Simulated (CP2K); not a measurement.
**Inner-shell spectrum of 2-methylthiophene**

Aim: the absorption lines of gas-phase 2-methylthiophene (S L₂,₃ edge), atom by atom, and how they depend on functional, basis and the core-level correction.

Program: CP2K 2026.2. Level of theory: linear-response TDDFT with core-valence separation, all-electron GAPW. Results are calculated unless marked as measured.

Most raw output is cut from this account.

## (1) The structure

Bond lengths: C1–C2 1.490 Å, C2–C3 1.380 Å, C3–C4 1.425 Å, C4–C5 1.377 Å, C2–S6 1.712 Å, C5–S6 1.710 Å, C1–H7 1.095 Å, C1–H8 1.095 Å, C1–H9 1.095 Å, C3–H10 1.083 Å, C4–H11 1.083 Å, C5–H12 1.081 Å. Angles: C1–C2–C3 128.5°, C1–C2–S6 119.8°, C3–C2–S6 111.6°, C2–C1–H7 110.8°, C2–C1–H8 110.8°, C2–C1–H9 110.9°, H7–C1–H8 108.7°, H7–C1–H9 107.8°, H8–C1–H9 107.8°, C2–C3–C4 112.3°, C2–C3–H10 123.5°, C4–C3–H10 124.3°, C3–C4–C5 112.0°, C3–C4–H11 124.6°.

## (2) Geometry

The start structure is a rough guess, built from the bonding pattern.

File run.inp:

```
&GLOBAL
  PROJECT mol
  RUN_TYPE GEO_OPT
  PRINT_LEVEL LOW
  PREFERRED_DIAG_LIBRARY SCALAPACK
&END GLOBAL
&MOTION
  &GEO_OPT
    OPTIMIZER BFGS
    MAX_ITER 60
    MAX_FORCE 6.0E-4
    MAX_DR 6.0E-3
    RMS_DR 3.0E-3
  &END GEO_OPT
&END MOTION
&FORCE_EVAL
  &DFT
    BASIS_SET_FILE_NAME BASIS_MOLOPT_UZH
    POTENTIAL_FILE_NAME POTENTIAL_UZH
    CHARGE 0
    &MGRID
      CUTOFF 320
      REL_CUTOFF 40
    &END MGRID
    &SCF
      EPS_SCF 1.0E-6
      MAX_SCF 60
    &END SCF
    &XC
      &XC_FUNCTIONAL PBE
      &END XC_FUNCTIONAL
    &END XC
  &END DFT
  &SUBSYS
    &CELL
      ABC 13 13 13
      PERIODIC XYZ
    &END CELL
    &TOPOLOGY
      &CENTER_COORDINATES
      &END CENTER_COORDINATES
    &END TOPOLOGY
    &COORD
      C    -1.989200    0.204400    0.017700
      C    -0.500000    0.162000    0.026100
      C     0.330400   -0.921600   -0.176500
      C     1.708600   -0.569300   -0.092200
      C     1.882500    0.770700    0.171700
      S     0.391500    1.595000    0.316200
      H    -2.373800    0.541800    0.985800
      H    -2.354300    0.883200   -0.760000
      H    -2.407500   -0.788000   -0.181000
      H    -0.032000   -1.922900   -0.376300
      H     2.530200   -1.263500   -0.218800
      H     2.813500    1.308200    0.287200
    &END COORD
    &KIND C
      BASIS_SET TZV2P-MOLOPT-PBE-GTH-q4
      POTENTIAL GTH-PBE-q4
    &END KIND
    &KIND S
      BASIS_SET TZV2P-MOLOPT-PBE-GTH-q6
      POTENTIAL GTH-PBE-q6
    &END KIND
    &KIND H
      BASIS_SET TZV2P-MOLOPT-PBE-GTH-q1
      POTENTIAL GTH-PBE-q1
    &END KIND
  &END SUBSYS
&END FORCE_EVAL
```

On the command line:

```console
$ OMP_NUM_THREADS=2 cp2k.psmp -i run.inp -o run.out
```

Wall time 2.8 min (2 threads of Arm Neoverse V2, shared host); peak memory 1.2 GiB.

The optimisation converged. Bond lengths (Å): C1–C2 1.498, C2–C3 1.379, C2–S6 1.733, C3–C4 1.425, C4–C5 1.375, C5–S6 1.721, C–H 1.085 to 1.100.

## (3) S L₂,₃ edge, PBEh(45%), aug-cc-pVDZ

One atom of each bonding pattern is excited: S6 (bonded to 2 C).

File run.inp:

```
&GLOBAL
  PROJECT mol
  RUN_TYPE ENERGY
  PRINT_LEVEL LOW
  PREFERRED_DIAG_LIBRARY SCALAPACK
&END GLOBAL
&FORCE_EVAL
  &DFT
    BASIS_SET_FILE_NAME EMSL_BASIS_SETS
    POTENTIAL_FILE_NAME POTENTIAL
    AUTO_BASIS RI_XAS MEDIUM
    CHARGE 0
    &MGRID
      CUTOFF 300
      REL_CUTOFF 50
      NGRIDS 5
    &END MGRID
    &QS
      METHOD GAPW
    &END QS
    &POISSON
      PERIODIC NONE
      PSOLVER WAVELET
    &END POISSON
    &SCF
      SCF_GUESS ATOMIC
      EPS_SCF 1.0E-07
      MAX_SCF 60
    &END SCF
    &RELATIVISTIC
      METHOD ZORA
      ZORA_TYPE MP
      TRANSFORMATION ATOM
    &END RELATIVISTIC
    &XC
      &XC_FUNCTIONAL
        &HYB_GGA_XC_PBEH
          _BETA 0.45
        &END HYB_GGA_XC_PBEH
      &END XC_FUNCTIONAL
      &HF
        FRACTION 0.45
        &MEMORY
          MAX_MEMORY 6000
        &END MEMORY
      &END HF
    &END XC
    &XAS_TDP
      &DONOR_STATES
        DEFINE_EXCITED BY_INDEX
        ATOM_LIST 6
        STATE_TYPES 2p
        N_SEARCH 10
        LOCALIZE
      &END DONOR_STATES
      TAMM_DANCOFF T
      N_EXCITED 16
      EXCITATIONS RCS_SINGLET
      EXCITATIONS RCS_TRIPLET
      SOC
      GRID S 150 200
      &KERNEL
        RI_REGION 3
        &XC_FUNCTIONAL
          &HYB_GGA_XC_PBEH
            _BETA 0.45
          &END HYB_GGA_XC_PBEH
        &END XC_FUNCTIONAL
        &EXACT_EXCHANGE
          FRACTION 0.45
        &END EXACT_EXCHANGE
      &END KERNEL
    &END XAS_TDP
    &LOCALIZE
    &END LOCALIZE
  &END DFT
  &SUBSYS
    &CELL
      ABC 14 14 14
      PERIODIC NONE
    &END CELL
    &TOPOLOGY
      &CENTER_COORDINATES
      &END CENTER_COORDINATES
    &END TOPOLOGY
    &COORD
      C    -2.005800    0.200098    0.014956
      C    -0.507679    0.177105    0.026890
      C     0.331128   -0.898666   -0.172248
      C     1.714260   -0.565529   -0.089240
      C     1.918208    0.767884    0.175222
      S     0.423295    1.608692    0.319657
      H    -2.421871    0.530116    0.977994
      H    -2.402630    0.870725   -0.761154
      H    -2.387634   -0.808979   -0.187048
      H    -0.042778   -1.901585   -0.373746
      H     2.524273   -1.280194   -0.220215
      H     2.857229    1.300334    0.288933
    &END COORD
    &KIND C
      BASIS_SET aug-cc-pVDZ
      POTENTIAL ALL
    &END KIND
    &KIND S
      BASIS_SET aug-cc-pVDZ
      POTENTIAL ALL
    &END KIND
    &KIND H
      BASIS_SET aug-cc-pVDZ
      POTENTIAL ALL
    &END KIND
  &END SUBSYS
&END FORCE_EVAL
```

The job ended after 84 s (2 threads; peak memory 2.3 GiB).

196 basis functions. The leading line of an atom is its first one with 35 % of the strongest within 2.5 eV of its lowest line over the strength cut. The first lines with a strength over 0.0003, states within 0.01 eV together:

| atom | energy (eV) | states | strength, one atom |
| --- | --- | --- | --- |
| S6 (bonded to 2 C) | 164.38 | 1 | 0.0006 |
|  | 164.46 | 1 | 0.0003 |
|  | 164.48 | 1 | 0.0017 |
|  | 164.80 | 1 | 0.0020 |
|  | 165.55 | 3 | 0.0014 |
|  | 165.89 | 1 | 0.0041 |
|  | 166.21 | 1 | 0.0009 |

Broadened with Gaussians of full width 0.5 eV, alike atoms added (oscillator strength per eV; rows of zeros left out):

| E (eV) | sum |
| --- | --- |
| 164.00 | 0.001 |
| 164.25 | 0.004 |
| 164.50 | 0.006 |
| 164.75 | 0.006 |
| 165.00 | 0.003 |
| 165.25 | 0.002 |
| 165.50 | 0.005 |
| 165.75 | 0.009 |
| 166.00 | 0.013 |
| 166.25 | 0.018 |
| 166.50 | 0.016 |
| 166.75 | 0.008 |
| 167.00 | 0.006 |
| 167.25 | 0.013 |
| 167.50 | 0.015 |
| 167.75 | 0.010 |
| 168.00 | 0.008 |
| 168.25 | 0.009 |
| 168.50 | 0.007 |
| 168.75 | 0.004 |
| 169.00 | 0.004 |
| 169.25 | 0.004 |
| 169.50 | 0.004 |
| 169.75 | 0.003 |
| 170.00 | 0.002 |

## (4) GW2X correction, S L₂,₃ edge

Changed: GW2X switched on. The orbitals of the earlier run with this functional and basis are copied in, so most of the SCF is skipped.

run.inp: that of step 3 with these lines changed.

```diff
@@ -25,3 +25,3 @@
     &SCF
-      SCF_GUESS ATOMIC
+      SCF_GUESS RESTART
       EPS_SCF 1.0E-07
@@ -72,2 +72,4 @@
       &END KERNEL
+      &GW2X
+      &END GW2X
     &END XAS_TDP
```

The job ended after 28 s (2 threads; peak memory 2.4 GiB; 48 s of CPU time).

The closing ENERGY line (-591.993 Ha) differs from the SCF total energy (-593.665 Ha); it is printed after the GW2X step and isn't used here.

The lowest line over the strength cut lies at 167.30 eV, against 164.38 eV (PBEh(45%), aug-cc-pVDZ).

Core ionisation energies at this level: S6 170.86/170.95/172.00 eV; the 2p½ level lies 1.10 eV above the 2p3/2 pair.

## (5) Another functional, S L₂,₃ edge

Changed: functional from PBEh(45%) to PBE.

run.inp: that of step 3 with these lines changed.

```diff
@@ -36,12 +36,5 @@
       &XC_FUNCTIONAL
-        &HYB_GGA_XC_PBEH
-          _BETA 0.45
-        &END HYB_GGA_XC_PBEH
+        &PBE
+        &END PBE
       &END XC_FUNCTIONAL
-      &HF
-        FRACTION 0.45
-        &MEMORY
-          MAX_MEMORY 6000
-        &END MEMORY
-      &END HF
     &END XC
@@ -64,9 +57,5 @@
         &XC_FUNCTIONAL
-          &HYB_GGA_XC_PBEH
-            _BETA 0.45
-          &END HYB_GGA_XC_PBEH
+          &PBE
+          &END PBE
         &END XC_FUNCTIONAL
-        &EXACT_EXCHANGE
-          FRACTION 0.45
-        &END EXACT_EXCHANGE
       &END KERNEL
```

Run time: 60 s. Hardware: 2 threads; peak memory 1.5 GiB; 93 s of CPU time.

The lowest line over the strength cut lies at 155.45 eV, against 164.38 eV (PBEh(45%), aug-cc-pVDZ).

## (6) Another basis, S L₂,₃ edge

Changed: basis from aug-cc-pVDZ to pc-1.

run.inp: that of step 3 with these lines changed.

```diff
@@ -100,3 +100,3 @@
     &KIND C
-      BASIS_SET aug-cc-pVDZ
+      BASIS_SET pc-1
       POTENTIAL ALL
@@ -104,3 +104,3 @@
     &KIND S
-      BASIS_SET aug-cc-pVDZ
+      BASIS_SET pc-1
       POTENTIAL ALL
@@ -108,3 +108,3 @@
     &KIND H
-      BASIS_SET aug-cc-pVDZ
+      BASIS_SET pc-1
       POTENTIAL ALL
```

The job ended after 50 s (2 threads; peak memory 1.5 GiB; 76 s of CPU time).

The lowest line over the strength cut lies at 163.78 eV, against 164.38 eV (PBEh(45%), aug-cc-pVDZ).

| atom | energy (eV) | states | strength, one atom |
| --- | --- | --- | --- |
| S6 (bonded to 2 C) | 163.78 | 2 | 0.0015 |
|  | 163.87 | 2 | 0.0012 |
|  | 163.89 | 1 | 0.0004 |
|  | 164.21 | 1 | 0.0023 |

## (7) Another input, S L₂,₃ edge

In this try the input is made faulty on purpose, to show what that does.

run.inp: that of step 3 with these lines changed.

```diff
@@ -25,3 +25,3 @@
     &SCF
-      SCF_GUESS ATOMIC
+      SCF_GUESS RESTART
       EPS_SCF 1.0E-07
@@ -56,3 +56,3 @@
       TAMM_DANCOFF T
-      N_EXCITED 16
+      N_EXCITED 2
       EXCITATIONS RCS_SINGLET
```

Elapsed: 25 s, on 2 threads; peak memory 2.3 GiB.

The input has a fault: far too few excited states. The lowest line over the strength cut lies at 164.38 eV, against 164.38 eV (PBEh(45%), aug-cc-pVDZ).

| atom | energy (eV) | states | strength, one atom |
| --- | --- | --- | --- |
| S6 (bonded to 2 C) | 164.38 | 1 | 0.0006 |
|  | 164.48 | 1 | 0.0017 |
|  | 164.81 | 1 | 0.0021 |
|  | 165.55 | 3 | 0.0014 |

## (8) The S L₂,₃ edge level by level

| level | exact exchange (%) | S6 (eV) |
| --- | --- | --- |
| PBE | 0 | 156.8 |
| PBEh(45%) | 45 | 164.6 |
| PBEh(45%) + GW2X | 45 | 167.5 |

First maxima of the broadened partial spectra.

## (9) What came out

| Property | Result |
| --- | --- |
| S L₂,₃ edge, leading lines, PBEh(45%) + GW2X | S6 167.42 eV |

What this shows: Lines are vertical, at one geometry, with no vibrational structure. GW2X ionisation energies and lines can be off by 1 to 2 eV either way, and a good line position may hide errors that cancel. Rydberg lines, and the discretised continuum above threshold, depend on the basis and the box.

[Logs are printed without paths, hosts, clocks, repeated set-up lines and the standing remarks that a program may print on its own settings, such as how far it seeks lower states.]

[Hosts, paths, dates, database ids (printed as entryN), source tags and the programs' standing remarks are cut or masked in the printed files.]
